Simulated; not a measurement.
## From PBE to G0W0: SnGeH2 (chair-type functionalised monolayer)

Aim: the quasiparticle gap of SnGeH2 (chair-type functionalised monolayer), starting from PBE.

Method: PBE, then G0W0 on it, plane waves, PAW.

### 1. The structure

The cell holds 4 atoms: 1 Ge, 1 Sn and 2 H. Cell: a = 4.222 Å, b = 4.222 Å, c = 35.300 Å, α = 90.0°, β = 90.0°, γ = 120.0°. Vacuum lies along c.

The start is a generated structure, not a measured one. The Coulomb interaction is cut off across the vacuum.

### 2. Relaxing the structure

Gaps follow bond lengths, so the structure is brought to rest first.

This step: DFT, PBE, plane waves, PAW; PAW set soft_1.

Input file input.yaml:

```yaml
crystal:
  lattice:
    - [4.2221215, 0.0, 0.0]
    - [-2.11106075, 3.6564644769, 0.0]
    - [0.0, 0.0, 35.3]
  atoms:
    - { symbol: Ge, position: [0.3333333333, 0.6666666667, 0.5148347497] }
    - { symbol: Sn, position: [0.6666666667, 0.3333333333, 0.4904202078] }
    - { symbol: H, position: [0.3333333333, 0.6666666667, 0.5571265344] }
    - { symbol: H, position: [0.6666666667, 0.3333333333, 0.4428734656] }
  periodic: [true, true, false]
kpoints:
  mp_grid: { grid: [6, 6, 1] }
hamiltonian:
  xc: pbe
  pseudopotentials: { kind: paw, paw: { folder: soft_1 } }
scf:
  occupations: { method: fermi_dirac, width: 0.02 }
relax:
  f_tol: 0.01
  max_steps: 100
  cell: {}
```

Launch:

```sh
dft run input.yaml --threads 8 --pin off --max-ram 17510MiB --backend cpu --events-out ev --progress --plain --runs-dir out
```

Numbers of over 12 decimals in the logs are rounded to 6 here.

What it wrote:

```text
Engine: dft, x86_64-unknown-linux-gnu
Pseudopotentials: kind: paw
Pseudopotential: Ge, paw, valence charge 14, recommended cutoff 420 eV (normal), soft_1/Ge.paw
Pseudopotential: Sn, paw, valence charge 14, recommended cutoff 420 eV (normal), soft_1/Sn.paw
Pseudopotential: H, paw, valence charge 1, recommended cutoff 420 eV (normal), soft_1/H.paw
Functional definition: PBE
  parameter kappa = 0.804
  parameter beta = 0.066725
  exchange = pbe_x(kappa = kappa, mu = beta*pi^2/3)
  correlation = pbe_c(beta = beta)
Crystal: 4 atoms, lattice volume = 544.963 Å³
Basis set: ecut = 420 eV, 10611 PW (Γ), exchange–correlation on 60×60×480 points (8 copies of the dense FFT grid, shifted against one another)
Bands: 19, of which v1, the nominal top of the filled ones, is band 15 counted from 1 (14 counted from 0)
Symmetry: 6 space group operations
Space group: P3m1 (ITA 156), of the structure as read, at distance tolerance 8.2e-5 Å
k-points: 7 of 36 (time reversal used)
Non-local potential: Ge, projectors of the file, l = 0: 2, l = 1: 2, l = 2: 3, l = 3: 1
Non-local potential: Sn, projectors of the file, l = 0: 2, l = 1: 2, l = 2: 2, l = 3: 1
Non-local potential: H, projectors of the file, l = 0: 2, l = 1: 1
PAW form: soft (Blöchl's): semilocal exchange-correlation on the pseudo side does not see the compensation charge
PAW one-centre angular grid: Ge, 590 points (default); XC on 64 Gauss nodes
PAW one-centre angular grid: Sn, 590 points (default); XC on 64 Gauss nodes
PAW one-centre angular grid: H, 110 points (default); XC on 64 Gauss nodes
Initial density: superposition of atomic densities (neutral atoms: chi_scale 0, normalization atom)
Initial wavefunctions: pseudopotential atomic-orbital guess
Functional: x = pbe(κ = 0.804, μ = 0.219515), c = pbe(β = 0.066725)
SCF iter   1: F=—  HF=-10350.842745 eV  |F-HF|=—  |Δ(HF+E_count)|=         —  Δρ=2.01e-2  dr2=2.10e0  ethr=3.10e-3  ⟨swp⟩=12.0  Hψ=1004  notcnv=0
preconditioner: auto → Resta (q_TF=auto, 1.683 Å⁻¹)  ε∞=1.3  [insulator: Δε(μ)=1.256 eV  Ē_g=9.143 eV  σ=0.020 eV  W_gap=1.00  n_scr=18 (ndim 8)  ℏωp=5.0 eV  f_vac=0.809  D(μ)=0.00/eV (n_scr^D=0)  ε∞_Penn≈1.3  vacuum switching on, ρ_ref=6.1e-3 e/Å³]
SCF iter   2: F=—  HF=-10350.293795 eV  |F-HF|=—  |Δ(HF+E_count)|=   5.49e-1  Δρ=7.66e-3  dr2=3.46e-1  ethr=3.10e-3  ⟨swp⟩=3.7  Hψ=286  notcnv=0
SCF iter   3: F=—  HF=-10350.273280 eV  |F-HF|=—  |Δ(HF+E_count)|=   2.05e-2  Δρ=3.16e-3  dr2=3.69e-1  ethr=1.15e-3  ⟨swp⟩=5.4  Hψ=460  notcnv=0
SCF iter   4: F=—  HF=-10350.205245 eV  |F-HF|=—  |Δ(HF+E_count)|=   6.80e-2  Δρ=1.03e-3  dr2=8.63e-3  ethr=1.15e-3  ⟨swp⟩=4.1  Hψ=316  notcnv=0
SCF iter   5: F=—  HF=-10350.205739 eV  |F-HF|=—  |Δ(HF+E_count)|=   4.94e-4  Δρ=4.31e-4  dr2=6.99e-4  ethr=2.88e-5  ⟨swp⟩=5.0  Hψ=307  notcnv=0
SCF iter   6: F=—  HF=-10350.205854 eV  |F-HF|=—  |Δ(HF+E_count)|=   1.15e-4  Δρ=1.52e-4  dr2=5.83e-5  ethr=2.33e-6  ⟨swp⟩=2.4  Hψ=275  notcnv=0
SCF iter   7: F=—  HF=-10350.205849 eV  |F-HF|=—  |Δ(HF+E_count)|=   4.48e-6  Δρ=2.70e-5  dr2=6.84e-6  ethr=1.94e-7  ⟨swp⟩=2.4  Hψ=249  notcnv=0
SCF iter   8: F=—  HF=-10350.205848 eV  |F-HF|=—  |Δ(HF+E_count)|=   8.20e-7  Δρ=7.92e-6  dr2=3.85e-7  ethr=2.28e-8  ⟨swp⟩=2.4  Hψ=241  notcnv=0
SCF iter   9: F=-10350.205848 eV  HF=-10350.205848 eV  |F-HF|=3.38e-8  |Δ(HF+E_count)|=   3.74e-9  Δρ=1.67e-6  dr2=1.41e-8  ethr=3.33e-10  ⟨swp⟩=7.3  Hψ=646  notcnv=0
SCF 1 converged in 9 iterations: F = -10350.205848 eV  dr2 = 1.41e-8
  greatest PAW one-centre occupation: 0.998 electrons in one spin orbital (limit 2), on the Ge atom at site 0 (counted from 0), in its partial waves of l = 2
relax step   1: F+E_penalty+E_count = -10350.20584842 eV  Δ(F+E_penalty+E_count) = +0.000e0 eV  max|allowed force component| = 9.270e-1 eV/Å  Δτ_max = 0.0000 Å  P = +2.139 N/m  Ω = 544.963 Å³  fix = [c, alpha, beta]  reactions: c +0.000 N/m  (9 SCF iters, dr2 threshold 1.00e-7 eV, accepted)
[...]
relax step   2: F+E_penalty+E_count = -10350.31126829 eV  Δ(F+E_penalty+E_count) = -1.054e-1 eV  max|allowed force component| = 3.055e-1 eV/Å  Δτ_max = 0.0358 Å  P = +0.910 N/m  Ω = 570.701 Å³  energy of the carried Pulay correction = -1.254e-3 eV  fix = [c, alpha, beta]  reactions: c +0.000 N/m  (7 SCF iters, dr2 threshold 4.00e-7 eV, accepted)
[...]
relax step   3: F+E_penalty+E_count = -10350.32760261 eV  Δ(F+E_penalty+E_count) = -1.633e-2 eV  max|allowed force component| = 1.619e-1 eV/Å  Δτ_max = 0.0160 Å  P = -0.045 N/m  Ω = 588.861 Å³  energy of the carried Pulay correction = -2.104e-3 eV  fix = [c, alpha, beta]  reactions: c -0.000 N/m  (6 SCF iters, dr2 threshold 4.00e-7 eV, accepted)
[...]
relax step   4: F+E_penalty+E_count = -10350.31448283 eV  Δ(F+E_penalty+E_count) = +1.312e-2 eV  max|allowed force component| = 3.958e-1 eV/Å  Δτ_max = 0.0586 Å  P = +0.029 N/m  Ω = 598.417 Å³  energy of the carried Pulay correction = -2.541e-3 eV  fix = [c, alpha, beta]  (6 SCF iters, dr2 threshold 4.00e-7 eV, rejected (line search))
[...]
relax step   5: F+E_penalty+E_count = -10350.32958722 eV  Δ(F+E_penalty+E_count) = -1.985e-3 eV  max|allowed force component| = 6.153e-3 eV/Å  Δτ_max = 0.0168 Å  P = -0.002 N/m  Ω = 591.062 Å³  energy of the carried Pulay correction = -2.205e-3 eV  fix = [c, alpha, beta]  reactions: c -0.000 N/m  (10 SCF iters, accepted)
[...]
relax step   6: F+E_penalty+E_count = -10350.33234555 eV  Δ(F+E_penalty+E_count) = -2.758e-3 eV  max|allowed force component| = 7.979e-3 eV/Å  Δτ_max = 0.0000 Å  P = +0.013 N/m  Ω = 591.062 Å³  fix = [c, alpha, beta]  reactions: c +0.000 N/m  stress off target by 1.34e-2 N/m on what of the cell is left free  SCF on the basis re-selected at this cell (its energy is not comparable with the rows above)  (8 SCF iters)
basis re-selected at this cell: Δ(F+E_penalty+E_count) = -2.758e-3 eV, ΔP = +0.016 N/m vs the last step (what re-selecting the basis moved, of the pressure what is left beyond the Pulay correction that the steps carried, after the strain that the cell walked since its last selection, with what the two solves' SCF thresholds leave and, on support functions, any second-order correction that the steps lacked; it is no m [...]
SCF converged after 8 iterations
Free energy (F): -10350.332346 eV
Harris-Foulkes:  -10350.332346 eV  (|F-HF|=1.04e-10)
Internal energy: -10350.332346 eV  (E = F + TS)
E sigma→0 (E₀):  -10350.332346 eV
Entropy (-TS):   -0.000000 eV (-0.000 meV/atom)
Fermi energy:    -4.655955 eV
--- Per-component energies (eV) ---
  E_band       = -640.183188
  E_kinetic    = 285.536689
  E_local      = -42154.657576  (includes V_loc(G=0)·N_el)
  E_nonlocal   = 364.178922
  E_hartree    = 20824.837933
  E_xc         = -213.242012
  E_vxc        = -165.607841  (∫ρ·V_xc dr)
  E_paw        = -6385.595661  (= ΣΔE_a)
  E_vpaw       = -619.307962  (= ΣTr[D̂ρ^β])
  E_aug_tail   = -0.001518  (compensation charges beyond the density's cutoff)
  E_ewald      = 16928.610878
  E_smearing   = -0.000000  (= −TS)
  E_closure    = -0.000000  (closes the sum)
  Σ components = -10350.332346   (vs F -10350.332346, Δ=0.00e0)
--- Forces (eV/Å), atoms counted from 1 ---
  atom   1  Ge     0.00000000    -0.00000000     0.00797927
  atom   2  Sn     0.00000000     0.00000000    -0.00551301
  atom   3  H      0.00000000     0.00000000    -0.00325550
  atom   4  H     -0.00000000     0.00000000     0.00079080
  max |Σ_I F_I| component: 1.56e-6 eV/Å
--- 2D stress c σ (N/m, compression-positive) ---
        0.013444       0.000000       0.000000
        0.000000       0.013444      -0.000000
        0.000000      -0.000000       0.000000
  P = ½ c Tr σ = 0.0134 N/m
--- Relaxed structure (5 steps of the walk, 4 accepted, 1 SCFs on fresh bases) ---
  F+E_penalty+E_count = -10350.33234555 eV   max|allowed force component| = 7.979e-3 eV/Å   (the final SCF, on the basis selected at the relaxed cell)
  cell:  # Å, volume = 591.0615 Å³
    - [4.397073, 1.2949016079676499e-17, 0]
    - [-2.198537, 3.807977, 0]
    - [0, 0, 35.3]
  atoms:
    - { symbol: Ge, position: [0.333333, 0.666667, 0.513606] }
    - { symbol: Sn, position: [0.666667, 0.333333, 0.491594] }
    - { symbol: H, position: [0.333333, 0.666667, 0.557631] }
    - { symbol: H, position: [0.666667, 0.333333, 0.442423] }
```

Elapsed: 5.2 s, on 8 threads of INTEL XEON PLATINUM 8581C at 2.10GHz (Emerald Rapids), shared host; peak memory 0.94 GiB; 33 s of CPU time.

Relaxation path:

| step | energy less that of the first step (eV) | largest force component (eV/Å) | volume (Å³) |
| --- | --- | --- | --- |
| 1 | 0.0000 | 0.9270 | 544.96 |
| 2 | -0.1054 | 0.3055 | 570.70 |
| 3 | -0.1218 | 0.1619 | 588.86 |
| 4 | -0.1086 | 0.3958 | 598.42 |
| 5 | -0.1237 | 0.0062 | 591.06 |
| 6* | -0.1265 | 0.0080 | 591.06 |

Relaxation steps marked * repeat the geometry before them on a plane-wave basis chosen anew for their cell, so energy and pressure can jump there. Relaxation step 4 was tried and not accepted.

The run keeps the 6 symmetry operations that it works with, so distortions that break them were not tested.

| cell as run | before | after | change |
| --- | --- | --- | --- |
| a (Å) | 4.222 | 4.397 | +4.1 % |
| b (Å) | 4.222 | 4.397 | +4.1 % |

The atoms that moved most (Å, along periodic axes as changes of fractional coordinates times the final cell, across vacuum about the mean position):

| atom | dx | dy | dz | length |
| --- | --- | --- | --- | --- |
| Ge1 | 0.000 | 0.000 | -0.043 | 0.043 |
| Sn2 | 0.000 | 0.000 | 0.041 | 0.041 |
| H3 | 0.000 | 0.000 | 0.018 | 0.018 |
| H4 | 0.000 | 0.000 | -0.016 | 0.016 |

The relaxed structure:

```xyz
4
Lattice="4.3971 0.0000 0.0000 -2.1985 3.8080 0.0000 0.0000 0.0000 35.3000" Properties=species:S:1:pos:R:3
Ge    0.0000    2.5387   18.1303
Sn    2.1985    1.2693   17.3533
H     0.0000    2.5387   19.6844
H     2.1985    1.2693   15.6175
```

### 3. The PBE band structure

The cheap functional maps the bands first; the places of the edges decide which points the dearer methods must see.

The cell differs from the one that the last finished run ended in (c 35.300 → 31.300 Å).

Input file input.yaml:

```yaml
crystal:
  lattice:
    - [4.397073052, 0.0, 0.0]
    - [-2.198536526, 3.8079769653, 0.0]
    - [0.0, 0.0, 31.3]
  atoms:
    - { symbol: Ge, position: [0.3333333333, 0.6666666667, 0.5153142298] }
    - { symbol: Sn, position: [0.6666666667, 0.3333333333, 0.4904890664] }
    - { symbol: H, position: [0.3333333333, 0.6666666667, 0.5649653993] }
    - { symbol: H, position: [0.6666666667, 0.3333333333, 0.4350346007] }
  periodic: [true, true, false]
kpoints:
  mp_grid: { grid: [6, 6, 1] }
  band_path:
    path:
      - [0, 0, 0]
      - [0.5, 0, 0]
      - [0.3333333333333, 0.3333333333333, 0]
      - [0, 0, 0]
    npoints: 10
hamiltonian:
  xc: pbe
  pseudopotentials: { kind: paw, paw: { folder: soft_1 } }
scf:
  occupations: { method: fermi_dirac, width: 0.02 }
  n_extra_bands: 5
output:
  eigenvalues: true
  forces: true
  stress: true
  write_density: true
  write_potential: true
  elf: true
  volumetric_format: npy
```

What it wrote:

```text
[...]
Crystal: 4 atoms, lattice volume = 524.086 Å³
Basis set: ecut = 420 eV, 10383 PW (Γ), exchange–correlation on 60×60×432 points (8 copies of the dense FFT grid, shifted against one another)
Bands: 20, of which v1, the nominal top of the filled ones, is band 15 counted from 1 (14 counted from 0)
Symmetry: 6 space group operations
[...]
k-points: 7 of 36 (time reversal used)
[...]
SCF iter   1: F=—  HF=-10350.926504 eV  |F-HF|=—  |Δ(HF+E_count)|=         —  Δρ=1.97e-2  dr2=1.99e0  ethr=3.10e-3  ⟨swp⟩=11.4  Hψ=1065  notcnv=0
[...]
SCF iter   9: F=-10350.332370 eV  HF=-10350.332370 eV  |F-HF|=2.94e-8  |Δ(HF+E_count)|=   1.91e-8  Δρ=1.70e-6  dr2=1.39e-8  ethr=3.33e-10  ⟨swp⟩=24.1  Hψ=1393  notcnv=0
SCF 1 converged in 9 iterations: F = -10350.332370 eV  dr2 = 1.39e-8
[...]
NSCF: frozen V_eff on 31 k-points
WARN: The output density's exchange-correlation potential varies sharply where the density is thin. Do not read a vacuum level from v_tot or v_xc, or from such a field of the output density. On a cell that repeats whose density bears no net charge and no dipole along the vacuum's axis use v_es (v_loc + v_h of the components); under efield.dipole_correction with no amplitude use v_es + v_field, which holds any externa [...]
SCF converged after 9 iterations
Free energy (F): -10350.332370 eV
[...]
Internal energy: -10350.332370 eV  (E = F + TS)
E sigma→0 (E₀):  -10350.332370 eV
Entropy (-TS):   -0.000000 eV (-0.000 meV/atom)
Fermi energy:    -4.655924 eV
[...]
--- Forces (eV/Å), atoms counted from 1 ---
  atom   1  Ge     0.00000000    -0.00000000     0.00798198
  atom   2  Sn    -0.00000000     0.00000000    -0.00554192
  atom   3  H      0.00000000     0.00000000    -0.00325879
  atom   4  H     -0.00000000     0.00000000     0.00082814
  max |Σ_I F_I| component: 9.39e-6 eV/Å
--- 2D stress c σ (N/m, compression-positive) ---
        0.013550       0.000000       0.000000
        0.000000       0.013550       0.000000
        0.000000       0.000000       0.000000
  P = ½ c Tr σ = 0.0136 N/m
--- Band table (eV; the first three rows and the last of 7) ---
  k-point 0: bands = [... 11 lower, -10.6570, -7.2343, -4.9673, -4.9673, -4.3584, -1.2110 (-1.2110°), -1.1677, -1.1677, ... 1 higher]
  k-point 1: bands = [... 11 lower, -10.7338, -7.2884, -6.7607, -5.4100, -2.9577, -1.2369 (-1.2369°), -0.9751 (-0.9751°), -0.3683, ... 1 higher]
  k-point 2: bands = [... 11 lower, -11.2481, -8.0153, -7.3667, -6.0367, -3.1019, -1.0079, -0.5996 (-0.5996°), 0.4550, ... 1 higher]
  k-point 6: bands = [... 11 lower, -12.1599, -7.9204, -7.7019, -7.5603, -0.7769, -0.7682, -0.7657, 0.7167, ... 1 higher]
  ° read free of the cell's end (the report's vacuum.weakly_bound_levels)
```

Wall time 2.3 s (8 threads); peak memory 0.96 GiB.

This step gave:

| Item | Value |
| --- | --- |
| filled bands | 15 |
| gap | 0.6089 eV |
| valence top at | Γ |
| conduction bottom at | Γ |
| least direct gap | 0.6089 eV |
| cell height | 31.30 Å |
| thickness between outer atoms | 4.067 Å |
| ionisation potential (top face) | 4.874 eV |
| electron affinity (top face) | 4.265 eV |

The gap is direct, at Γ.

Electronic bands along the path, in eV, zero at the top of the highest nominally filled band:

| point | band 12 | band 13 | band 14 | band 15 | band 16 | band 17 | band 18 | band 19 |
| --- | --- | --- | --- | --- | --- | --- | --- | --- |
| Γ | -5.69 | -2.27 | 0.00 | 0.00 | 0.61 | 3.76 | 3.80 | 3.80 |
| halfway | -5.94 | -2.63 | -2.29 | -0.78 | 2.01 | 4.00 | 4.26 | 5.17 |
| M | -6.91 | -3.26 | -2.52 | -1.32 | 1.75 | 3.68 | 4.42 | 6.07 |
| halfway | -7.00 | -3.15 | -2.57 | -2.09 | 3.12 | 3.83 | 4.56 | 4.98 |
| K | -7.19 | -2.95 | -2.73 | -2.59 | 4.19 | 4.20 | 4.20 | 5.68 |
| halfway | -6.07 | -2.73 | -2.38 | -1.34 | 3.13 | 3.58 | 4.16 | 4.96 |
| Γ | -5.69 | -2.27 | 0.00 | 0.00 | 0.61 | 3.76 | 3.80 | 3.80 |

The electronic bands as a text plot (rows in eV, shown from -8.0 to 4.4 only):

```
    4.1 |+  ++++++++++++            +++++++++++++++++++++++++++++
    3.6 |+++++++++      ++++++++++++++         ++++++++++++++++++
    3.1 |                          +                ++
    2.6 |                       +++                   +++
    2.1 |     ++++++++++      ++                         ++
    1.6 |   ++          ++++++                             ++
    1.0 | ++                                                 +++
    0.5 |+                                                      +
    0.0 |*****                                               ****
   -0.5 | **  ****                                       *******
   -1.0 |   **    ********                            ***  **
   -1.5 |     **          ********                ****
   -2.1 |***********              ***          ***    ***********
   -2.6 |       *******************************************
   -3.1 |           ********************************
   -3.6 |
   -4.1 |
   -4.6 |
   -5.2 |
   -5.7 |*********                                    ***********
   -6.2 |         ******                          ****
   -6.7 |               ***********          *****
   -7.2 |                          **********
   -7.7 |
         Γ                   M           K                      Γ
```

Valence density in the ca plane at fractional y = 0.333, with atoms of Sn and H within 0.2 Å of it. It is the smooth field of the valence electrons, not physical close to the nuclei.

Ten steps, logarithmic in the rise over the least value, from '0' (0 e/Å³) to '9' (10 e/Å³), each cell a mean:
```
00000000000000000000011223221000000000000000
00000000000000000001222455421000000000000000
00000000000000000013434688732100000000000000
00000000000000000024545899842100000000000000
00000000000000000024544799742100000000000000
00000000000000000012233577531100000000000000
00000000000000000000112233321000000000000000
00000000000000000000001122221000000000000000
00000000000000000000000112221100000000000000
00000000000000000000000011221100000000000000
00000000000000000000000012221100000000000000
00000000000000000000000112221100000000000000
```
Columns run along c (16.0 Å, from fractional 0.21 to 0.72 of the cell), rows up along a (4.4 Å). Atoms in or near the plane, at fractional coordinates: Sn at (0.49, 0.67), H at (0.44, 0.67).

ELF in the ca plane at fractional y = 0.333, with atoms of Sn and H within 0.2 Å of it. It is the smooth field of the valence electrons, not physical close to the nuclei.

Ten even steps from '0' (0.00 × 1e-1) to '9' (9.99 × 1e-1), each cell a mean:
```
00000000000000025787632334554200000000000000
00000000000001379999973222344200000000000000
00000000000002699999983100133210000000000000
00000000000004799999993000033310000000000000
00000000000003799999983100133310000000000000
00000000000002589999983211234200000000000000
00000000000000157899853233454200000000000000
00000000000000002344322345654211110000000000
00000000000000000000001245543222332100000000
00000000000000000000000235543223543100000000
00000000000000000000000245543223443100000000
00000000000000000111111345653211211000000000
```
Columns run along c (16.0 Å, from fractional 0.21 to 0.72 of the cell), rows up along a (4.4 Å). Atoms in or near the plane, at fractional coordinates: Sn at (0.49, 0.67), H at (0.44, 0.67).

(Part 1 of 2 ends here.)

[Paths, hosts, dates, memory and timing lines, banners, echoed tables and standing remarks are left out of the program output.]

[Logs are printed without paths, hosts, clocks, repeated set-up lines and the standing remarks that a program may print on its own settings, such as how far it seeks lower states.]

[Runs of the session that timed out or met a known fault of the program may be left out.]

[Cells called generated may have been cut or substituted from an entry of the Crystallography Open Database or the Materials Project.]

[Hosts, paths, dates, database ids (printed as entryN), source tags and the programs' standing remarks are cut or masked in the printed files.]
